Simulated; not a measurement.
## ZrSe2 monolayer (2H): energy less the reference against strain, fitted and tested on a withheld row

System: ZrSe2 monolayer (2H), 1 Zr and 2 Se in the cell. From the study “ZrSe2 monolayer (2H): modes against biaxial strain in the plane of the sheet”.

Method: DFT LDA, scalar-relativistic, plane waves, PAW; PAW set soft_1. Settings shared by all rows: cutoff 420 eV, 9×9×1 k-mesh. The starting cell was built on a prototype and not taken from a measurement. The PAW files were made for PBE; the program adapts parts of them to the functional of the run, but their partial waves stay those of PBE, an approximation that was not tested in this session. Only the zone centre was solved, so an instability at another wavevector cannot show here.

Energies are extrapolated to zero smearing, and E0 is that at rest; imaginary frequencies occur in the series; the cell is clamped and the atoms are relaxed.

Computed values, one withheld:

| strain (%) | energy less the reference (meV/atom) |
| --- | --- |
| -3 | 24.01 |
| -2 | 10.48 |
| -1 | 2.58 |
| 0 | 0.00 |
| 1 | 2.48 |
| 2 | 9.76 |
| 3 | 21.59 |
| 4 | ? |
| 5 | 57.96 |

**Question.** Fit the rows given and predict the energy less the reference at strain = 4 %.

**Law.** Counted from rest, the energy starts with the square of the strain, and a cubic term holds the first anharmonic part. In symbols, E = c2 x² + c3 x³, x in %, with energy less the reference in meV/atom.

**Fit.** Least squares on 7 rows gives c2 = 2.535 and c3 = -0.043458.

| strain (%) | computed | fit | computed − fit |
| --- | --- | --- | --- |
| -3 | 24.01 | 23.988 | 0.022 |
| -2 | 10.48 | 10.488 | -0.008 |
| -1 | 2.58 | 2.578 | 0.002 |
| 1 | 2.48 | 2.492 | -0.012 |
| 2 | 9.76 | 9.792 | -0.032 |
| 3 | 21.59 | 21.642 | -0.052 |
| 5 | 57.96 | 57.943 | 0.017 |

The cubic term is negative, so stretching costs less than compression of the same size.

**Prediction.** At strain = 4 % the law predicts 37.779 meV/atom. The computed value is 37.73 meV/atom, 0.049 below the prediction. The row lies between fitted rows, so this is an interpolation. The miss is 1.9 times the rms residual of the fit, 0.026.

Measured cost of this study's runs, whether or not they are used above (LDA, ZrSe2, 3 atoms, k-mesh 9×9×1, cutoff 420 eV), all on 4 threads of Arm Neoverse V1, shared host:

| run | runs | wall time |
| --- | --- | --- |
| cell relaxation | 2 | 18 to 24 s each |
| DFPT phonons | 9 | 45 to 65 s each |
| relaxation of atoms | 8 | 12 to 15 s each |

[Hosts, paths, dates, database ids (printed as entryN), source tags and the programs' standing remarks are cut or masked in the printed files.]
